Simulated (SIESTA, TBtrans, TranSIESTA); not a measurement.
# Transport through 2 layers of 1T-ZrSe2 between Ca(111) leads, the lead typed as fcc, part 3 of 4

Aim: how much does the transmission of 2 layers of 1T-ZrSe2 between Ca(111) leads, the lead typed as fcc hang on the level of theory, and what does each level cost? The current runs along the third cell vector; the first and last atoms are layers of the leads.

SIESTA 5.4.2, TranSIESTA 5.4.2 and TBtrans 5.4.2; PBE, numerical atomic orbitals (DZP), PseudoDojo norm-conserving files converted to PSML; other levels are named step by step (the session's first sound run).

So far, conductance (G₀): step 4 (T(E) at 0 V, case PBE, DZP) 0.150. Also open channels of the lead: step 4 1.20.

## 5. The junction at zero bias

This step: PBE, numerical atomic orbitals (SZ), PseudoDojo norm-conserving files converted to PSML; open system by non-equilibrium Green functions (TranSIESTA 5.4.2).

Changed here: basis SZ. A smaller basis is cheaper as a rule and a larger one more complete; the conductance shows what that is worth. The electrode was run again at this level first.

Contents of DEV.fdf:

```
SystemLabel DEV
NumberOfAtoms 18
NumberOfSpecies 3
%block ChemicalSpeciesLabel
  1 20 Ca
  2 34 Se
  3 40 Zr
%endblock ChemicalSpeciesLabel
LatticeConstant 1.0 Ang
%block LatticeVectors
  3.903229 0.000000 0.000000
  1.951615 3.380296 0.000000
  0.000000 0.000000 49.016708
%endblock LatticeVectors
AtomicCoordinatesFormat Ang
%block AtomicCoordinatesAndAtomicSpecies
  0.000000 0.000000 1.593487 1
  1.951615 1.126765 4.780460 1
  3.903229 2.253531 7.967434 1
  0.000000 0.000000 11.154407 1
  1.951615 1.126765 14.341381 1
  3.903229 2.253531 17.528354 1
  0.000000 0.000000 19.828354 2
  1.951615 1.126765 21.418354 3
  3.903229 2.253531 23.008354 2
  0.000000 0.000000 26.008354 2
  1.951615 1.126765 27.598354 3
  3.903229 2.253531 29.188354 2
  0.000000 0.000000 31.488354 1
  1.951615 1.126765 34.675328 1
  3.903229 2.253531 37.862301 1
  0.000000 0.000000 41.049275 1
  1.951615 1.126765 44.236248 1
  3.903229 2.253531 47.423222 1
%endblock AtomicCoordinatesAndAtomicSpecies
XC.Functional GGA
XC.Authors PBE
PAO.BasisSize SZ
PAO.EnergyShift 0.01 Ry
PAO.SplitNorm 0.15
Mesh.Cutoff 300 Ry
ElectronicTemperature 300 K
Spin non-polarized
MaxSCFIterations 200
SCF.MustConverge true
SCF.DM.Tolerance 0.002
SCF.H.Tolerance 0.03 eV
TS.SCF.DM.Tolerance 0.0001
TS.SCF.H.Tolerance 2.205e-04 Ry
SCF.Mixer.Method Pulay
SCF.Mixer.Weight 0.05
SCF.Mixer.History 10
WriteMullikenPop 1
%block kgrid.MonkhorstPack
  8 0 0 0.0
  0 8 0 0.0
  0 0 2 0.0
%endblock kgrid.MonkhorstPack
%block TS.Elecs
  Left
  Right
%endblock TS.Elecs
%block TS.Elec.Left
  HS ELEC.TSHS
  DM-init bulk
  chemical-potential Left
  semi-inf-direction -A3
  electrode-position 1
  bulk true
  Eta 0.0001 eV
  Out-of-core true
  tbt.Out-of-core false
%endblock TS.Elec.Left
%block TS.Elec.Right
  HS ELEC.TSHS
  DM-init bulk
  chemical-potential Right
  semi-inf-direction +A3
  electrode-position end -1
  bulk true
  Eta 0.0001 eV
  Out-of-core true
  tbt.Out-of-core false
%endblock TS.Elec.Right
%block TS.ChemPots
  Left
  Right
%endblock TS.ChemPots
%block TS.ChemPot.Left
  mu V/2
  contour.eq
    begin
      C-Left
      T-Left
    end
%endblock TS.ChemPot.Left
%block TS.Contour.C-Left
  part circle
  from -70.0 eV + V/2 to -10 kT + V/2
  points 40
  method g-legendre
%endblock TS.Contour.C-Left
%block TS.Contour.T-Left
  part tail
  from prev to inf
  points 10
  method g-fermi
%endblock TS.Contour.T-Left
%block TS.ChemPot.Right
  mu -V/2
  contour.eq
    begin
      C-Right
      T-Right
    end
%endblock TS.ChemPot.Right
%block TS.Contour.C-Right
  part circle
  from -70.0 eV - V/2 to -10 kT - V/2
  points 40
  method g-legendre
%endblock TS.Contour.C-Right
%block TS.Contour.T-Right
  part tail
  from prev to inf
  points 10
  method g-fermi
%endblock TS.Contour.T-Right
TS.Elecs.Neglect.Principal true
TS.Contours.Eq.Pole 2.5 eV
%block TS.Contours.nEq
  neq
%endblock TS.Contours.nEq
%block TS.Contour.nEq.neq
  part line
  from -|V|/2 - 5 kT to |V|/2 + 5 kT
  delta 0.02 eV
  method mid-rule
%endblock TS.Contour.nEq.neq
Diag.ParallelOverK true
SaveElectrostaticPotential true
DM.UseSaveDM true
SolutionMethod transiesta
TS.Voltage 0 eV
TS.SCF.dQ.Converge false
TS.Contours.nEq.Eta 0.005 eV
```

Launch:

```bash
$ OMP_NUM_THREADS=1 mpirun -n 4 siesta DEV.fdf > sz.scf0.out
```

What it wrote:

```text
[...]
initatomlists: Number of atoms, orbitals, and projectors:     18   116   324
siesta: k-grid: Number of k-points = 77
ts: Voltage                                         =    0.0000 Volts
Attempting to read DM, EDM from TSDE file... Failed...
Attempting to read DM from file... Failed...
InitMesh: MESH = 36 x 36 x 512 = 663552
[...]
iscf     Eharris(eV)        E_KS(eV)     FreeEng(eV)     dDmax    Ef(eV) dHmax(eV)
[...]
ts-scf:   15   -31314.811826   -31314.814098   -31314.814098  0.000948  2.388402  0.019085
ts-q:   148.505    30.534    -0.515    30.534    -0.515  0.886E-02
ts-scf:   16   -31314.811577   -31314.813547   -31314.813547  0.000914  2.388402  0.023627
ts-q:   148.504    30.534    -0.515    30.534    -0.515  0.845E-02
ts-scf:   17   -31314.814860   -31314.813836   -31314.813836  0.000547  2.388402  0.001886
ts-q:   148.504    30.534    -0.515    30.534    -0.515  0.849E-02
ts-scf:   18   -31314.813689   -31314.813804   -31314.813804  0.000067  2.388402  0.001322
[...]
SCF Convergence by DM+H criterion
max |DM_out - DM_in|         :     0.0000668735
max |H_out - H_in|      (eV) :     0.0013217833
     Q(TS) - Q(dev)          :     0.0084932190
SCF cycle converged after 18 iterations
Total charge                  [Q]  :    208.00849
Excess charge                [dQ]  :  8.49322E-03
siesta:         Total =  -28540.590819
siesta:         Fermi =       2.388402
Job completed
```

Elapsed: 68 s, on 4 MPI ranks of Intel Xeon at 2.70GHz, shared host; peak memory 0.83 GiB.

The run finished with changed settings (basis = "SZ"); it serves as a test.

At this level the lead has no channel at the Fermi level, though it is a metal at the first level: this basis is too small to describe it, and what T shows is the broadening's floor.

The two runs compared:

```tsv
quantity	this run	sound run	difference
orbitals	116	218	-102
excess charge of the open region (e)	0.00849	-0.00347	0.0120
```

## 6. Transmission at zero bias

This step: PBE, numerical atomic orbitals (SZ), PseudoDojo norm-conserving files converted to PSML; open system by non-equilibrium Green functions (TBtrans 5.4.2).

Contents of TBT.fdf:

```
TS.Voltage 0 eV
%block TBT.k
  14 0 0 0.0
  0 14 0 0.0
  0 0 1 0.0
%endblock TBT.k
%block TBT.Contour.line
  from -1.02 eV to 1.02 eV
  delta 0.04 eV
  method mid-rule
%endblock TBT.Contour.line
TBT.T.Bulk true
TBT.DOS.Gf true
TBT.T.Eig 0
TBT.Elecs.Eta 0.0001 eV
%include DEV.fdf
```

Launch:

```bash
$ OMP_NUM_THREADS=1 mpirun -n 4 tbtrans TBT.fdf > sz.tbt0.out
```

What it wrote:

```text
[set-up: chosen lines alone; mixer, timer, moment and ruler lines and repeats of a warning are left out throughout]
                           *  WELCOME TO TBtrans  *
reinit: Reading from file TBT.fdf
reinit: System Label: DEV
tbt: Number of transport k-points = 100
tbt: Electronic temperature (reference)             =  300.0000 K
tbt: No applied bias
tbt:           >> Electrodes <<
tbt: >> Left
tbt:   Chemical shift                               =    0.000000 eV
tbt:   Electronic temperature                       =  300.000000 K
tbt:   Electrode self-energy imaginary Eta          =  0.1000E-03 eV
tbt: >> Right
tbt:   Chemical shift                               =    0.000000 eV
tbt:   Electronic temperature                       =  300.000000 K
tbt:   Electrode self-energy imaginary Eta          =  0.1000E-03 eV
ts:              >> TBtrans contour <<
 Left principal cell is perfect!
 Right principal cell is perfect!
Region (12): [A]-device
  [ 4 -- 15 ]
  [ 1 -- 3 ]
  [ 4 -- 5 ]
  [ 16 -- 18 ]
  [ 14 -- 15 ]
Region (5): [TRI] device region
tbt: [memory] sum of electrode and sparse: 395.000 kB
tbt: Estimated file size of DEV.TBT.nc: 2.322 MB
[...]
Currents (ensure entire Fermi function window):
Left -> Right, V [V] / I [A]:  0.00000     V /  0.00000     A
Left -> Right, V [V] / P [W]:  0.00000     V /  0.00000     W
```

Wall time 3.3 s (4 MPI ranks); peak memory 0.17 GiB.

The run finished with changed settings (basis = "SZ"); it serves as a test.

At this level the lead has no channel at the Fermi level, though it is a metal at the first level: this basis is too small to describe it, and what T shows is the broadening's floor.

## 7. Self-consistent junction, 0 V, case basis TZP

This step: PBE, numerical atomic orbitals (TZP), PseudoDojo norm-conserving files converted to PSML; open system by non-equilibrium Green functions (TranSIESTA 5.4.2).

Changed here: basis TZP. A smaller basis is cheaper as a rule and a larger one more complete; the conductance shows what that is worth. The electrode was run again at this level first.

DEV.fdf: that of step 5 with these lines changed.

```diff
@@ -37,3 +37,3 @@
 XC.Authors PBE
-PAO.BasisSize SZ
+PAO.BasisSize TZP
 PAO.EnergyShift 0.01 Ry
```

Launch:

```bash
$ OMP_NUM_THREADS=1 mpirun -n 4 siesta DEV.fdf > tzp.scf0.out
```

What it wrote:

```text
[...]
initatomlists: Number of atoms, orbitals, and projectors:     18   258   324
siesta: k-grid: Number of k-points = 77
ts: Voltage                                         =    0.0000 Volts
Attempting to read DM, EDM from TSDE file... Failed...
Attempting to read DM from file... Failed...
InitMesh: MESH = 36 x 36 x 512 = 663552
[...]
iscf     Eharris(eV)        E_KS(eV)     FreeEng(eV)     dDmax    Ef(eV) dHmax(eV)
[...]
ts-scf:   14   -31236.551504   -31236.552829   -31236.552829  0.000183 -3.512460  0.005536
[...]
ts-scf:   16   -31236.544720   -31236.548920   -31236.548920  0.000180 -3.512460  0.002979
ts-q:   147.763    29.736     0.249    29.736     0.249 -0.233E-02
ts-scf:   17   -31236.546408   -31236.547662   -31236.547662  0.000057 -3.512460  0.000498
[...]
SCF Convergence by DM+H criterion
max |DM_out - DM_in|         :     0.0000571174
max |H_out - H_in|      (eV) :     0.0004982125
     Q(TS) - Q(dev)          :    -0.0023339924
SCF cycle converged after 17 iterations
Total charge                  [Q]  :    207.99767
Excess charge                [dQ]  : -2.33399E-03
siesta:         Total =  -28578.513988
siesta:         Fermi =      -3.512460
Job completed
```

Elapsed: 2.3 min, on 4 MPI ranks; peak memory 1.1 GiB.

The open region is not held to a fixed charge; it ends 0.0023 electron under neutrality, which is small. The largest force on an atom between the electrode layers and over 3 Å from them is 1.1 eV/Å, so this geometry lies well off its minimum at this level.

## 8. Transmission at zero bias, case basis TZP

This step: PBE, numerical atomic orbitals (TZP), PseudoDojo norm-conserving files converted to PSML; open system by non-equilibrium Green functions (TBtrans 5.4.2).

TBT.fdf is that of step 6.

Launch:

```bash
$ OMP_NUM_THREADS=1 mpirun -n 4 tbtrans TBT.fdf > tzp.tbt0.out
```

What it wrote:

```text
[set-up: chosen lines alone; mixer, timer, moment and ruler lines and repeats of a warning are left out throughout]
                           *  WELCOME TO TBtrans  *
reinit: Reading from file TBT.fdf
reinit: System Label: DEV
tbt: Number of transport k-points = 100
tbt: Electronic temperature (reference)             =  300.0000 K
tbt: No applied bias
tbt:           >> Electrodes <<
tbt: >> Left
tbt:   Chemical shift                               =    0.000000 eV
tbt:   Electronic temperature                       =  300.000000 K
[...]
tbt:   Electronic temperature                       =  300.000000 K
tbt:   Electrode self-energy imaginary Eta          =  0.1000E-03 eV
ts:              >> TBtrans contour <<
 Left principal cell is perfect!
 Right principal cell is perfect!
Region (12): [A]-device
  [ 4 -- 15 ]
  [ 1 -- 3 ]
  [ 4 -- 5 ]
  [ 16 -- 18 ]
  [ 14 -- 15 ]
Region (5): [TRI] device region
tbt: [memory] sum of electrode and sparse: 3.354 MB
tbt: Estimated file size of DEV.TBT.nc: 5.085 MB
[...]
Currents (ensure entire Fermi function window):
Left -> Right, V [V] / I [A]:  0.00000     V /  0.00000     A
Left -> Right, V [V] / P [W]:  0.00000     V /  0.00000     W
```

Elapsed: 22 s, on 4 MPI ranks; peak memory 0.19 GiB.

One spin. The transmission by energy, zero at the Fermi level:

```tsv
energy (eV)	transmission
-1.000	0.00713
-0.960	0.00683
-0.880	0.00419
-0.840	0.00513
-0.800	0.00565
-0.720	0.00769
-0.680	0.0111
-0.640	0.0152
-0.560	0.0351
-0.520	0.0584
-0.440	0.0658
-0.400	0.0998
-0.360	0.134
-0.280	0.131
-0.240	0.114
-0.200	0.135
-0.120	0.157
-0.080	0.0983
-0.040	0.121
0.000	0.177
0.040	0.152
0.080	0.170
0.120	0.218
0.200	0.107
0.240	0.148
0.280	0.128
0.360	0.107
0.400	0.153
0.440	0.170
0.480	0.197
0.520	0.0803
0.560	0.0533
0.640	0.108
0.680	0.145
0.720	0.127
0.800	0.115
0.840	0.128
0.880	0.166
0.960	0.249
1.000	0.208
```

The conductance is 0.151 G0, 0.83 % over that of the case PBE, DZP. That is a thermal mean; T at the Fermi level itself gives 0.177 G0, and T(E) is not smooth near it. Per area that is a resistance of 0.0113 Ω µm², or 9.84 fΩ m² once the contact resistance of the lead's 1.207 channels (thermal mean) is taken off.

## 9. Self-consistent junction, 0 V

This step: PBE, numerical atomic orbitals (DZ), PseudoDojo norm-conserving files converted to PSML; open system by non-equilibrium Green functions (TranSIESTA 5.4.2).

Changed here: basis DZ. A smaller basis is cheaper as a rule and a larger one more complete; the conductance shows what that is worth. The electrode was run again at this level first.

DEV.fdf: that of step 7 with these lines changed.

```diff
@@ -37,3 +37,3 @@
 XC.Authors PBE
-PAO.BasisSize TZP
+PAO.BasisSize DZ
 PAO.EnergyShift 0.01 Ry
```

Launch:

```bash
$ OMP_NUM_THREADS=1 mpirun -n 4 siesta DEV.fdf > dz.scf0.out
```

What it wrote:

```text
[...]
initatomlists: Number of atoms, orbitals, and projectors:     18   156   324
siesta: k-grid: Number of k-points = 77
ts: Voltage                                         =    0.0000 Volts
Attempting to read DM, EDM from TSDE file... Failed...
Attempting to read DM from file... Failed...
InitMesh: MESH = 36 x 36 x 512 = 663552
[...]
iscf     Eharris(eV)        E_KS(eV)     FreeEng(eV)     dDmax    Ef(eV) dHmax(eV)
[...]
ts-scf:   21   -31278.064288   -31278.062961   -31278.062961  0.002972  1.541018  0.010691
ts-q:   149.162    31.147    -1.170    31.147    -1.170 -0.313E-01
ts-scf:   22   -31278.063246   -31278.062914   -31278.062914  0.001769  1.541018  0.003577
ts-q:   149.162    31.147    -1.170    31.147    -1.170 -0.313E-01
ts-scf:   23   -31278.063057   -31278.062922   -31278.062922  0.000135  1.541018  0.000578
ts-q:   149.162    31.147    -1.170    31.147    -1.170 -0.313E-01
ts-scf:   24   -31278.062988   -31278.062959   -31278.062959  0.000022  1.541018  0.000406
[...]
SCF Convergence by DM+H criterion
max |DM_out - DM_in|         :     0.0000223477
max |H_out - H_in|      (eV) :     0.0004063942
     Q(TS) - Q(dev)          :    -0.0313404658
SCF cycle converged after 24 iterations
Total charge                  [Q]  :    207.96866
Excess charge                [dQ]  : -3.13405E-02
siesta:         Total =  -28557.188009
siesta:         Fermi =       1.541018
Job completed
```

The job ended after 2.2 min (4 MPI ranks; peak memory 0.87 GiB).

The run finished with changed settings (basis = "DZ"); it serves as a test.

At this level the lead has no channel at the Fermi level, though it is a metal at the first level: this basis is too small to describe it, and what T shows is the broadening's floor.

The two runs compared:

```tsv
quantity	this run	sound run	difference
orbitals	156	218	-62
excess charge of the open region (e)	-0.0313	-0.00347	-0.0278
```

The two runs differ clearly in the excess charge of the open region: -0.0313 e against -0.00347 e.

## 10. T(E) at 0 V

This step: PBE, numerical atomic orbitals (DZ), PseudoDojo norm-conserving files converted to PSML; open system by non-equilibrium Green functions (TBtrans 5.4.2).

TBT.fdf is that of step 8.

Launch:

```bash
$ OMP_NUM_THREADS=1 mpirun -n 4 tbtrans TBT.fdf > dz.tbt0.out
```

What it wrote:

```text
[set-up: chosen lines alone; mixer, timer, moment and ruler lines and repeats of a warning are left out throughout]
                           *  WELCOME TO TBtrans  *
reinit: Reading from file TBT.fdf
reinit: System Label: DEV
tbt: Number of transport k-points = 100
tbt: Electronic temperature (reference)             =  300.0000 K
tbt: No applied bias
tbt:           >> Electrodes <<
tbt: >> Left
tbt:   Chemical shift                               =    0.000000 eV
tbt:   Electronic temperature                       =  300.000000 K
tbt:   Electrode self-energy imaginary Eta          =  0.1000E-03 eV
tbt: >> Right
tbt:   Chemical shift                               =    0.000000 eV
tbt:   Electronic temperature                       =  300.000000 K
tbt:   Electrode self-energy imaginary Eta          =  0.1000E-03 eV
ts:              >> TBtrans contour <<
 Left principal cell is perfect!
 Right principal cell is perfect!
Region (12): [A]-device
  [ 4 -- 15 ]
  [ 1 -- 3 ]
  [ 4 -- 5 ]
  [ 16 -- 18 ]
  [ 14 -- 15 ]
Region (5): [TRI] device region
tbt: [memory] sum of electrode and sparse: 800.438 kB
tbt: Estimated file size of DEV.TBT.nc: 3.100 MB
[...]
Currents (ensure entire Fermi function window):
Left -> Right, V [V] / I [A]:  0.00000     V /  0.00000     A
Left -> Right, V [V] / P [W]:  0.00000     V /  0.00000     W
```

Elapsed: 5.1 s, on 4 MPI ranks; peak memory 0.19 GiB.

The run finished with changed settings (basis = "DZ"); it serves as a test.

At this level the lead has no channel at the Fermi level, though it is a metal at the first level: this basis is too small to describe it, and what T shows is the broadening's floor.

## 11. The junction at zero bias, case basis TZP, energy shift 0.002 Ry

This step: PBE, numerical atomic orbitals (TZP), PseudoDojo norm-conserving files converted to PSML; open system by non-equilibrium Green functions (TranSIESTA 5.4.2).

Changed here: basis TZP, energy shift 0.002 Ry. A smaller basis is cheaper as a rule and a larger one more complete; the conductance shows what that is worth. The electrode was run again at this level first.

DEV.fdf: that of step 9 with these lines changed.

```diff
@@ -37,4 +37,4 @@
 XC.Authors PBE
-PAO.BasisSize DZ
-PAO.EnergyShift 0.01 Ry
+PAO.BasisSize TZP
+PAO.EnergyShift 0.002 Ry
 PAO.SplitNorm 0.15
```

Launch:

```bash
$ OMP_NUM_THREADS=1 mpirun -n 4 siesta DEV.fdf > long.scf0.out
```

What it wrote:

```text
[...]
initatomlists: Number of atoms, orbitals, and projectors:     18   258   324
siesta: k-grid: Number of k-points = 77
ts: Voltage                                         =    0.0000 Volts
Attempting to read DM, EDM from TSDE file... Failed...
Attempting to read DM from file... Failed...
InitMesh: MESH = 36 x 36 x 512 = 663552
[...]
iscf     Eharris(eV)        E_KS(eV)     FreeEng(eV)     dDmax    Ef(eV) dHmax(eV)
[...]
ts-scf:   22   -31255.476797   -31255.477042   -31255.477042  0.002131 -4.171816  0.022639
[...]
ts-scf:   24   -31255.487002   -31255.487700   -31255.487700  0.000211 -4.171816  0.000958
ts-q:   147.772    29.746     0.241    29.746     0.241 -0.142E-02
ts-scf:   25   -31255.487022   -31255.487363   -31255.487363  0.000032 -4.171816  0.000559
[...]
SCF Convergence by DM+H criterion
max |DM_out - DM_in|         :     0.0000322957
max |H_out - H_in|      (eV) :     0.0005594275
     Q(TS) - Q(dev)          :    -0.0014171294
SCF cycle converged after 25 iterations
Total charge                  [Q]  :    207.99858
Excess charge                [dQ]  : -1.41713E-03
siesta:         Total =  -28588.524201
siesta:         Fermi =      -4.171816
Job completed
```

Wall time 5.2 min (4 MPI ranks); peak memory 1.3 GiB.

The open region is not held to a fixed charge; it ends 0.0014 electron under neutrality, which is small. The largest force on an atom between the electrode layers and over 3 Å from them is 1.1 eV/Å, so this geometry lies well off its minimum at this level.

(Part 3 of 4 ends here.)

[Logs are printed without paths, hosts, clocks, repeated set-up lines and the standing remarks that a program may print on its own settings, such as how far it seeks lower states.]

[Hosts, paths, dates, database ids (printed as entryN), source tags and the programs' standing remarks are cut or masked in the printed files.]

[The hand estimate by Mott's formula is printed only where it lies within 25 % of the full integral.]
